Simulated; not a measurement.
## K2RhI6 (started from the K2PtCl6 type) (Fm-3m): how robust is the cRPA U?

What does U in K2RhI6 (started from the K2PtCl6 type) (Fm-3m) depend on besides the window?

Method: constrained RPA on LDA, plane waves, PAW.

The structure was built from a prototype and need not be the compound's stable phase.

**1. The structure**

Symmetry: Fm-3m, No. 225, cubic system. Conventional cell: a = 10.696 Å, b = 10.696 Å, c = 10.696 Å, α = 90.00°, β = 90.00°, γ = 90.00°. Nearest to K lie 12 I at 3.78 Å. Rh has 6 I at 2.62 Å nearest. Nearest to I lie 1 Rh at 2.62 Å and 4 K at 3.78 Å. Farther neighbours and most contacts between anions are not listed.

The structure was relaxed with LDA. The structure type comes from a generator and need not be one that this composition takes. The structure was generated from a model, not taken from a measurement. The runs that relaxed it are not among those shown. The program's search for lower electronic states was switched off, so nothing shows that the state found is the lowest. Spin-orbit coupling is left out unless a step names it. The default PAW set here is soft_2. Its files were made with PBE.

**2. Base: Rh t2g + anion p, bands v21 to v1, 2×2×2 mesh, medium accuracy**

Constrained RPA screens the interaction with every transition except those inside the target bands, which a later many-body model would treat itself.

input.yaml reads:

```yaml
crystal:
  lattice:
    - [0.0, 5.34797543, 5.34797543]
    - [5.34797543, 0.0, 5.34797543]
    - [5.34797543, 5.34797543, 0.0]
  atoms:
    - { symbol: K, position: [0.25, 0.25, 0.25] }
    - { symbol: K, position: [0.75, 0.75, 0.75] }
    - { symbol: Rh, position: [0.0, 0.0, 0.0] }
    - { symbol: I, position: [0.2450151187, 0.2450151187, 0.7549848813] }
    - { symbol: I, position: [0.7549848813, 0.7549848813, 0.2450151187] }
    - { symbol: I, position: [0.2450151187, 0.7549848813, 0.2450151187] }
    - { symbol: I, position: [0.7549848813, 0.2450151187, 0.7549848813] }
    - { symbol: I, position: [0.7549848813, 0.2450151187, 0.2450151187] }
    - { symbol: I, position: [0.2450151187, 0.7549848813, 0.7549848813] }
kpoints:
  mp_grid: { grid: [4, 4, 4] }
hamiltonian:
  xc: lda
scf:
  occupations: { method: gaussian, width: 0.08 }
  n_extra_bands: 19
  max_iter: 150
  lower_state_search: "off"
output:
  crpa:
    kmesh: [2, 2, 2]
    target_bands: [v21, v1]
    projections:
      - { species: Rh, l: d, shell: 4, orbitals: [dxz, dyz, dxy] }
      - { species: I, l: p, shell: 5 }
  local_orbitals:
    kmesh: [4, 4, 4]
    orbitals:
      - { species: Rh, l: d, shell: 4, orbitals: [dxz, dyz, dxy] }
      - { species: I, l: p, shell: 5 }
    window: { bands: [v21, v1] }
    seedname: lo
```

Command:

```
$ dft run input.yaml --threads 4 --pin off --max-ram 14745MiB --backend cpu --events-out ev --progress --plain --runs-dir out
```

Numbers of over 12 decimals in the logs are rounded to 6 here.

The log of the run:

```text
scf.n_extra_bands = 19 over 69 filled bands (N_el = 137.0): the run solves 88 bands
Engine: dft, aarch64-unknown-linux-gnu
Pseudopotentials: kind: paw
Pseudopotential: K, paw, valence charge 9, recommended cutoff 420 eV (normal), K.paw
Pseudopotential: Rh, paw, valence charge 17, recommended cutoff 420 eV (normal), Rh.paw
Pseudopotential: I, paw, valence charge 17, recommended cutoff 420 eV (normal), I.paw
Functional definition: SPW92
  exchange = slater_x
  correlation = pw_c
Crystal: 9 atoms, lattice volume = 305.913 Å³
Basis set: ecut = 420 eV, 5961 PW (Γ)
Bands: 88, of which v1, the nominal top of the filled ones, is band 69 counted from 1 (68 counted from 0)
Symmetry: 48 space group operations
Space group: Fm-3m (ITA 225), of the structure as read, at distance tolerance 6.7e-5 Å
k-points: 8 of 64
Non-local potential: K, projectors of the file, l = 0: 3, l = 1: 2, l = 2: 2
Non-local potential: Rh, projectors of the file, l = 0: 3, l = 1: 2, l = 2: 2, l = 3: 1
Non-local potential: I, projectors of the file, l = 0: 2, l = 1: 2, l = 2: 2, l = 3: 2
PAW form: soft (Blöchl's): semilocal exchange-correlation on the pseudo side does not see the compensation charge
PAW frozen core: K, regenerated for the run's functional, and the local potential with it (the file was generated under x = pbe(κ = 0.804, μ = 0.219515), c = pbe(β = 0.066725))
PAW frozen core: Rh, regenerated for the run's functional, and the local potential with it (the file was generated under x = pbe(κ = 0.804, μ = 0.219515), c = pbe(β = 0.066725))
PAW frozen core: I, regenerated for the run's functional, and the local potential with it (the file was generated under x = pbe(κ = 0.804, μ = 0.219515), c = pbe(β = 0.066725))
PAW one-centre angular grid: K, 110 points (default); XC on 64 Gauss nodes
PAW one-centre angular grid: Rh, 590 points (default); XC on 64 Gauss nodes
PAW one-centre angular grid: I, 590 points (default); XC on 64 Gauss nodes
Initial density: superposition of atomic densities (neutral atoms: chi_scale 0, normalization atom), corrected by the library's trained network
Initial wavefunctions: pseudopotential atomic-orbital guess
Functional: x = slater, c = lda
SCF iter   1: F=—  HF=-53412.806200 eV  |F-HF|=—  |Δ(HF+E_count)|=         —  Δρ=5.44e-3  dr2=7.22e-2  ethr=1.77e-3  ⟨swp⟩=8.6  Hψ=3185  notcnv=0  defer=45
preconditioner: auto → LDOS  [insulator: Δε(μ)=0.108 eV  Ē_g=11.782 eV  σ=0.080 eV  W_gap=0.63  n_scr=64 (ndim 8)  ℏωp=17.1 eV  f_vac=0.046  D(μ)=11.57/eV (n_scr^D=88)  ε∞_Penn≈3.1  β→1.0]
SCF iter   2: F=—  HF=-53412.796780 eV  |F-HF|=—  |Δ(HF+E_count)|=   9.42e-3  Δρ=2.59e-3  dr2=3.44e-2  ethr=5.27e-5  ⟨swp⟩=2.0  Hψ=1103  notcnv=0  defer=96
[...]
k-point 1: bands = [... 65 lower, 5.9954, 6.1359, 6.1359, 6.2759, 8.3821, 8.3821, 9.7426, 10.1740, ... 15 higher]
  k-point 2: bands = [... 65 lower, 5.7642, 5.8851, 6.0371, 6.0371, 8.1736, 8.1736, 10.7849, 10.8423, ... 15 higher]
  k-point 7: bands = [... 65 lower, 5.7725, 6.0766, 6.0766, 6.1881, 7.5336, 8.2377, 11.6515, 11.9646, ... 15 higher]
--- cRPA (band scheme, projected local orbitals): target bands 49..69 (1-based), 21 Wannier function(s), 2×2×2 mesh, 138 bands' worth read of 143 solved, ecut_chi 136.0 eV, v(q+G=0) probe_charge, pair densities all_electron ---
  bands read: the sum over 138 bands ends inside a degenerate multiplet in 5 slots, whose members it reads at an even weight; the widest, k=0: bands 138 to 140 (counted from 1) at 1/3 each
  χ-basis size per q: N_G = 1067..1106
  window electrons = 41.0000, filled by tetrahedron_uncorrected; constrained ε̄⁻¹(q = 0, 0) head = 0.132446; min gauge Gram eig = 0.3564
  Kanamori averages over each shell's own Wannier functions (sites counted from 0, functions from 1):
  Each shell's averages of U are screened by what lies outside the whole window alone: parameters of one model of all the shells.
    Site 2, 4D, 3 of 5 d orbitals (Wannier functions 1, 2, 3; wannier90's mr 2, 3, 5):
      screened: U = 3.1740 eV, U' = 2.2430 eV, J = 0.4472 eV
      screened, to within: U = 6.7e-3 eV, U' = 6.7e-3 eV, J = 9.3e-4 eV
      bare: V = 15.9833 eV, V' = 14.6902 eV, J = 0.6343 eV
    Site 3, 5P, 3 of 3 p orbitals (Wannier functions 4, 5, 6; wannier90's mr 1, 2, 3):
      screened: U = 3.0662 eV, U' = 2.2811 eV, J = 0.3145 eV
      screened, to within: U = 5.1e-3 eV, U' = 5.1e-3 eV, J = 8.9e-4 eV
      bare: V = 10.2213 eV, V' = 8.8171 eV, J = 0.5298 eV
    Site 4, 5P, 3 of 3 p orbitals (Wannier functions 7, 8, 9; wannier90's mr 1, 2, 3):
      screened: U = 3.0662 eV, U' = 2.2811 eV, J = 0.3145 eV
      screened, to within: U = 5.1e-3 eV, U' = 5.1e-3 eV, J = 8.9e-4 eV
      bare: V = 10.2213 eV, V' = 8.8171 eV, J = 0.5298 eV
    Site 5, 5P, 3 of 3 p orbitals (Wannier functions 10, 11, 12; wannier90's mr 1, 2, 3):
      screened: U = 3.0662 eV, U' = 2.2811 eV, J = 0.3145 eV
      screened, to within: U = 5.1e-3 eV, U' = 5.1e-3 eV, J = 8.9e-4 eV
      bare: V = 10.2213 eV, V' = 8.8171 eV, J = 0.5298 eV
    Site 6, 5P, 3 of 3 p orbitals (Wannier functions 13, 14, 15; wannier90's mr 1, 2, 3):
      screened: U = 3.0662 eV, U' = 2.2811 eV, J = 0.3145 eV
      screened, to within: U = 5.1e-3 eV, U' = 5.1e-3 eV, J = 8.9e-4 eV
      bare: V = 10.2213 eV, V' = 8.8171 eV, J = 0.5298 eV
    Site 7, 5P, 3 of 3 p orbitals (Wannier functions 16, 17, 18; wannier90's mr 1, 2, 3):
      screened: U = 3.0662 eV, U' = 2.2811 eV, J = 0.3145 eV
      screened, to within: U = 5.1e-3 eV, U' = 5.1e-3 eV, J = 8.9e-4 eV
      bare: V = 10.2213 eV, V' = 8.8171 eV, J = 0.5298 eV
    Site 8, 5P, 3 of 3 p orbitals (Wannier functions 19, 20, 21; wannier90's mr 1, 2, 3):
      screened: U = 3.0662 eV, U' = 2.2811 eV, J = 0.3145 eV
      screened, to within: U = 5.1e-3 eV, U' = 5.1e-3 eV, J = 8.9e-4 eV
      bare: V = 10.2213 eV, V' = 8.8171 eV, J = 0.5298 eV
  Hermiticity witness max|P − P†| over intra, direct and exchange elements: 2.80e-14 eV (screened), 1.46e-16 eV (bare)
  Reality witness max|Im| over intra, direct and exchange elements: 5.53e-12 eV (screened), 7.46e-16 eV (bare)
[key lines of the parts left out:]
SCF converged after 8 iterations
Free energy (F): -53412.793246 eV
Fermi energy:    6.221273 eV
```

Run time: 4.2 min. Hardware: 4 threads of Arm Neoverse V2, shared host; peak memory 2.4 GiB.

The column dr2 measures how far the density is from self-consistency, as an energy; F and HF (Harris–Foulkes) agree once it is small.

Numbers from this step:

```
U                                                 : 3.174 eV
U prime (inter-orbital)                           : 2.243 eV
J                                                 : 0.4472 eV
bare V                                            : 15.98 eV
bare J                                            : 0.6343 eV
stated bound on U                                 : 0.006633 eV
U over bare V                                     : 0.1986
electrons in the window                           : 41.00
head of the constrained inverse dielectric matrix : 0.1324
least eigenvalue of the projection's overlap      : 0.3564
target functions                                  : 21
bands in the sums                                 : 138
r.m.s. miss of the model bands                    : 0.002535 eV
width of the target bands                         : 5.319 eV
weight of the projected orbitals in the window    : 0.9626
```

On the Rh t2g shell, screening brings the on-site interaction from 16.0 eV down to U = 3.17 eV.

**3. Changed: smooth pair densities**

input.yaml: that of step 2 with these lines changed.

```diff
@@ -31,8 +31,2 @@
       - { species: I, l: p, shell: 5 }
-  local_orbitals:
-    kmesh: [4, 4, 4]
-    orbitals:
-      - { species: Rh, l: d, shell: 4, orbitals: [dxz, dyz, dxy] }
-      - { species: I, l: p, shell: 5 }
-    window: { bands: [v21, v1] }
-    seedname: lo
+    pair_densities: pseudo
```

The log of the run:

```text
[...]
Crystal: 9 atoms, lattice volume = 305.913 Å³
Basis set: ecut = 420 eV, 5961 PW (Γ)
Bands: 88, of which v1, the nominal top of the filled ones, is band 69 counted from 1 (68 counted from 0)
[... 1 set-up line as in the run before ...]
[...]
k-points: 8 of 64
[...]
SCF iter   1: F=—  HF=-53412.806200 eV  |F-HF|=—  |Δ(HF+E_count)|=         —  Δρ=5.44e-3  dr2=7.22e-2  ethr=1.77e-3  ⟨swp⟩=8.6  Hψ=3185  notcnv=0  defer=45
[...]
SCF iter   8: F=-53412.793246 eV  HF=-53412.793246 eV  |F-HF|=3.78e-9  |Δ(HF+E_count)|=   1.67e-7  Δρ=3.22e-6  dr2=2.69e-8  ethr=7.30e-11  ⟨swp⟩=12.9  Hψ=3883  notcnv=0
SCF 1 converged in 8 iterations: F = -53412.793246 eV  dr2 = 2.69e-8
[...]
NSCF: frozen V_eff on 3 k-points
[...]
cRPA screening: q 1/8
cRPA screening: q 2/8
cRPA screening: q 5/8 (q-point 4)
cRPA screening: q 8/8
SCF converged after 8 iterations
Free energy (F): -53412.793246 eV
[...]
bare: V = 10.2213 eV, V' = 8.8171 eV, J = 0.5298 eV
    Site 6, 5P, 3 of 3 p orbitals (Wannier functions 13, 14, 15; wannier90's mr 1, 2, 3):
      screened: U = 3.0781 eV, U' = 2.2776 eV, J = 0.3208 eV
      screened, to within: U = 3.1e-3 eV, U' = 3.0e-3 eV, J = 8.2e-4 eV
      screened, sum over states alone: U = 3.2667 eV, U' = 2.3023 eV, J = 0.3861 eV
      bare: V = 10.2213 eV, V' = 8.8171 eV, J = 0.5298 eV
    Site 7, 5P, 3 of 3 p orbitals (Wannier functions 16, 17, 18; wannier90's mr 1, 2, 3):
      screened: U = 3.0781 eV, U' = 2.2776 eV, J = 0.3208 eV
      screened, to within: U = 3.1e-3 eV, U' = 3.0e-3 eV, J = 8.2e-4 eV
      screened, sum over states alone: U = 3.2667 eV, U' = 2.3023 eV, J = 0.3861 eV
      bare: V = 10.2213 eV, V' = 8.8171 eV, J = 0.5298 eV
    Site 8, 5P, 3 of 3 p orbitals (Wannier functions 19, 20, 21; wannier90's mr 1, 2, 3):
      screened: U = 3.0781 eV, U' = 2.2776 eV, J = 0.3208 eV
      screened, to within: U = 3.1e-3 eV, U' = 3.0e-3 eV, J = 8.2e-4 eV
      screened, sum over states alone: U = 3.2667 eV, U' = 2.3023 eV, J = 0.3861 eV
      bare: V = 10.2213 eV, V' = 8.8171 eV, J = 0.5298 eV
[...]
[key lines of the parts left out:]
Fermi energy:    6.221273 eV
```

Wall time 4.3 min (4 threads); peak memory 2.3 GiB; 16 min of CPU time.

This step gave:

- U: 3.196 eV
- U prime (inter-orbital): 2.239 eV
- J: 0.4591 eV
- bare V: 15.98 eV
- bare J: 0.6343 eV
- stated bound on U: 0.005848 eV
- U over bare V: 0.1999
- electrons in the window: 41.00
- head of the constrained inverse dielectric matrix: 0.1325
- least eigenvalue of the projection's overlap: 0.3564
- target functions: 21
- bands in the sums: 138
- width of the target bands: 5.319 eV
- weight of the projected orbitals in the window: 0.9626

On the Rh t2g shell, screening brings the on-site interaction from 16.0 eV down to U = 3.20 eV.

**4. Changed: sums over states**

input.yaml: that of step 3 with these lines changed.

```diff
@@ -31,2 +31,4 @@
       - { species: I, l: p, shell: 5 }
-    pair_densities: pseudo
+    accuracy: sum_over_states
+    n_empty_bands: 69
+    ecut_chi: 250
```

The log of the run:

```text
[...]
Crystal: 9 atoms, lattice volume = 305.913 Å³
Basis set: ecut = 420 eV, 5961 PW (Γ)
Bands: 88, of which v1, the nominal top of the filled ones, is band 69 counted from 1 (68 counted from 0)
[... 1 set-up line as in the run before ...]
[...]
k-points: 8 of 64
[...]
screened: U = 3.2441 eV, U' = 2.3027 eV, J = 0.3771 eV
      bare: V = 10.2213 eV, V' = 8.8171 eV, J = 0.5298 eV
    Site 7, 5P, 3 of 3 p orbitals (Wannier functions 16, 17, 18; wannier90's mr 1, 2, 3):
      screened: U = 3.2441 eV, U' = 2.3027 eV, J = 0.3771 eV
      bare: V = 10.2213 eV, V' = 8.8171 eV, J = 0.5298 eV
    Site 8, 5P, 3 of 3 p orbitals (Wannier functions 19, 20, 21; wannier90's mr 1, 2, 3):
      screened: U = 3.2441 eV, U' = 2.3027 eV, J = 0.3771 eV
      bare: V = 10.2213 eV, V' = 8.8171 eV, J = 0.5298 eV
[...]
[key lines of the parts left out:]
SCF converged after 8 iterations
Free energy (F): -53412.793246 eV
Fermi energy:    6.221273 eV
```

The job ended after 87 s (4 threads; peak memory 1.5 GiB; 5.6 min of CPU time).

This variant gives U = 3.32 eV against 3.17 eV. It is a finite sum over empty states with no bound on its error and stays out of the table below.

**5. Changed: one k-point**

input.yaml: that of step 4 with these lines changed.

```diff
@@ -26,3 +26,3 @@
   crpa:
-    kmesh: [2, 2, 2]
+    kmesh: [1, 1, 1]
     target_bands: [v21, v1]
@@ -31,4 +31 @@
       - { species: I, l: p, shell: 5 }
-    accuracy: sum_over_states
-    n_empty_bands: 69
-    ecut_chi: 250
```

The log of the run:

```text
[...]
Crystal: 9 atoms, lattice volume = 305.913 Å³
Basis set: ecut = 420 eV, 5961 PW (Γ)
Bands: 88, of which v1, the nominal top of the filled ones, is band 69 counted from 1 (68 counted from 0)
[... 1 set-up line as in the run before ...]
[...]
k-points: 8 of 64
[...]
screened: U = 3.2335 eV, U' = 2.3664 eV, J = 0.3285 eV
      screened, to within: U = 8.1e-3 eV, U' = 8.0e-3 eV, J = 1.3e-3 eV
      bare: V = 10.9897 eV, V' = 9.4893 eV, J = 0.5488 eV
    Site 8, 5P, 3 of 3 p orbitals (Wannier functions 19, 20, 21; wannier90's mr 1, 2, 3):
      screened: U = 3.2335 eV, U' = 2.3664 eV, J = 0.3285 eV
      screened, to within: U = 8.1e-3 eV, U' = 8.0e-3 eV, J = 1.3e-3 eV
      bare: V = 10.9897 eV, V' = 9.4893 eV, J = 0.5488 eV
[...]
[key lines of the parts left out:]
SCF converged after 8 iterations
Free energy (F): -53412.793246 eV
Fermi energy:    6.221273 eV
```

Wall time 37 s (4 threads); peak memory 2 GiB.

The run ended normally, though the input holds a fault or crude settings.

The fault put into this input: one k-point. It printed U = 3.23 eV, which is no property of the model meant.

**6. Changed: PBE**

This step: constrained RPA on PBE, plane waves, PAW.

input.yaml: that of step 5 with these lines changed.

```diff
@@ -18,3 +18,3 @@
 hamiltonian:
-  xc: lda
+  xc: pbe
 scf:
@@ -26,3 +26,3 @@
   crpa:
-    kmesh: [1, 1, 1]
+    kmesh: [2, 2, 2]
     target_bands: [v21, v1]
```

The log of the run:

```text
[...]
Crystal: 9 atoms, lattice volume = 305.913 Å³
Basis set: ecut = 420 eV, 5961 PW (Γ)
Bands: 88, of which v1, the nominal top of the filled ones, is band 69 counted from 1 (68 counted from 0)
[... 1 set-up line as in the run before ...]
[...]
k-points: 8 of 64
[...]
screened: U = 3.1849 eV, U' = 2.3917 eV, J = 0.3179 eV
      screened, to within: U = 5.3e-3 eV, U' = 5.3e-3 eV, J = 8.9e-4 eV
      bare: V = 10.2601 eV, V' = 8.8468 eV, J = 0.5348 eV
    Site 8, 5P, 3 of 3 p orbitals (Wannier functions 19, 20, 21; wannier90's mr 1, 2, 3):
      screened: U = 3.1849 eV, U' = 2.3917 eV, J = 0.3179 eV
      screened, to within: U = 5.3e-3 eV, U' = 5.3e-3 eV, J = 8.9e-4 eV
      bare: V = 10.2601 eV, V' = 8.8468 eV, J = 0.5348 eV
[...]
[key lines of the parts left out:]
SCF converged after 7 iterations
Free energy (F): -54561.953339 eV
Fermi energy:    6.502731 eV
```

It took 4.6 min on 4 threads; peak memory 2.3 GiB; 18 min of CPU time.

This step gave:

```yaml
u: 3.281 eV
u_prime_inter_orbital: 2.343 eV
j: 0.4514 eV
bare_v: 16.06 eV
bare_j: 0.6387 eV
stated_bound_on_u: 0.006856 eV
u_over_bare_v: 0.2043
electrons_in_the_window: 41.00
head_of_the_constrained_inverse_dielectric_matrix: 0.1485
least_eigenvalue_of_the_projection_s_overlap: 0.3606
target_functions: 21
bands_in_the_sums: 138
width_of_the_target_bands: 5.243 eV
weight_of_the_projected_orbitals_in_the_window: 0.9641
```

On the Rh t2g shell, screening brings the on-site interaction from 16.1 eV down to U = 3.28 eV.

**7. Changed: potentials**

This step: constrained RPA on LDA, plane waves, PAW.

input.yaml: that of step 6 with these lines changed.

```diff
@@ -18,3 +18,4 @@
 hamiltonian:
-  xc: pbe
+  xc: lda
+  pseudopotentials: { kind: paw, source: dft }
 scf:
```

The log of the run:

```text
[...]
Crystal: 9 atoms, lattice volume = 305.913 Å³
Basis set: ecut = 540 eV, 8657 PW (Γ)
Bands: 88, of which v1, the nominal top of the filled ones, is band 69 counted from 1 (68 counted from 0)
[... 1 set-up line as in the run before ...]
[...]
k-points: 8 of 64
[...]
screened: U = 3.0646 eV, U' = 2.2789 eV, J = 0.3146 eV
      screened, to within: U = 3.3e-3 eV, U' = 3.2e-3 eV, J = 4.3e-4 eV
      bare: V = 10.2201 eV, V' = 8.8152 eV, J = 0.5299 eV
    Site 8, 5P, 3 of 3 p orbitals (Wannier functions 19, 20, 21; wannier90's mr 1, 2, 3):
      screened: U = 3.0646 eV, U' = 2.2789 eV, J = 0.3146 eV
      screened, to within: U = 3.3e-3 eV, U' = 3.2e-3 eV, J = 4.3e-4 eV
      bare: V = 10.2201 eV, V' = 8.8152 eV, J = 0.5299 eV
[...]
[key lines of the parts left out:]
SCF converged after 10 iterations
Free energy (F): -53428.374139 eV
Fermi energy:    6.227100 eV
```

Wall time 11 min (4 threads); peak memory 3.3 GiB.

This step gave:

- U: 3.171 eV
- U prime (inter-orbital): 2.241 eV
- J: 0.4466 eV
- bare V: 15.98 eV
- bare J: 0.6340 eV
- stated bound on U: 0.003300 eV
- U over bare V: 0.1985
- electrons in the window: 41
- head of the constrained inverse dielectric matrix: 0.1321
- least eigenvalue of the projection's overlap: 0.3565
- target functions: 21
- bands in the sums: 138
- width of the target bands: 5.320 eV
- weight of the projected orbitals in the window: 0.9629

On the Rh t2g shell, screening brings the on-site interaction from 16.0 eV down to U = 3.17 eV.

**8. Side by side**

Times are wall times on 4 threads of Arm Neoverse V2, shared host, good to a factor of about two.

| run | bare V (eV) | U (eV) | J (eV) | bound on U (eV) | width (eV) | time |
| --- | --- | --- | --- | --- | --- | --- |
| target window | 15.98 | 3.174 | 0.447 | 0.0066 | 5.32 | 4.2 min |
| smooth pair densities | 15.98 | 3.196 | 0.459 | 0.0058 | 5.32 | 4.3 min |
| PBE | 16.06 | 3.281 | 0.451 | 0.0069 | 5.24 | 4.6 min |
| potentials | 15.98 | 3.171 | 0.447 | 0.0033 | 5.32 | 11 min |

**9. Results**

```
target window         : U 3.17 eV, J 0.45 eV
smooth pair densities : U 3.20 eV, J 0.46 eV
PBE                   : U 3.28 eV, J 0.45 eV
potentials            : U 3.17 eV, J 0.45 eV
```

**Reading.** Smooth pair densities moves U by +0.02 eV. PBE moves U by +0.11 eV. Potentials moves U by −0.003 eV (within the solver's bounds, for the mean over orbitals) at 2.6 times the time. The printed bound covers the solver alone, not the mesh, and no denser mesh than the base was run. The parent state is non-magnetic and the interaction static (zero frequency); U depends on the window and the orbitals, so it belongs to this model alone. A window that holds the anion p bands defines a model with explicit ligands; its U belongs to that model and is not the U of DFT+U. Coarse meshes can leave U off its limit, most where the target bands are metallic.

[Paths, hosts, dates, memory and timing lines, banners, echoed tables and standing remarks are left out of the program output.]

[Logs are printed without paths, hosts, clocks, repeated set-up lines and the standing remarks that a program may print on its own settings, such as how far it seeks lower states.]

[Runs of the session that timed out or met a known fault of the program may be left out.]

[Hosts, paths, dates, database ids (printed as entryN), source tags and the programs' standing remarks are cut or masked in the printed files.]
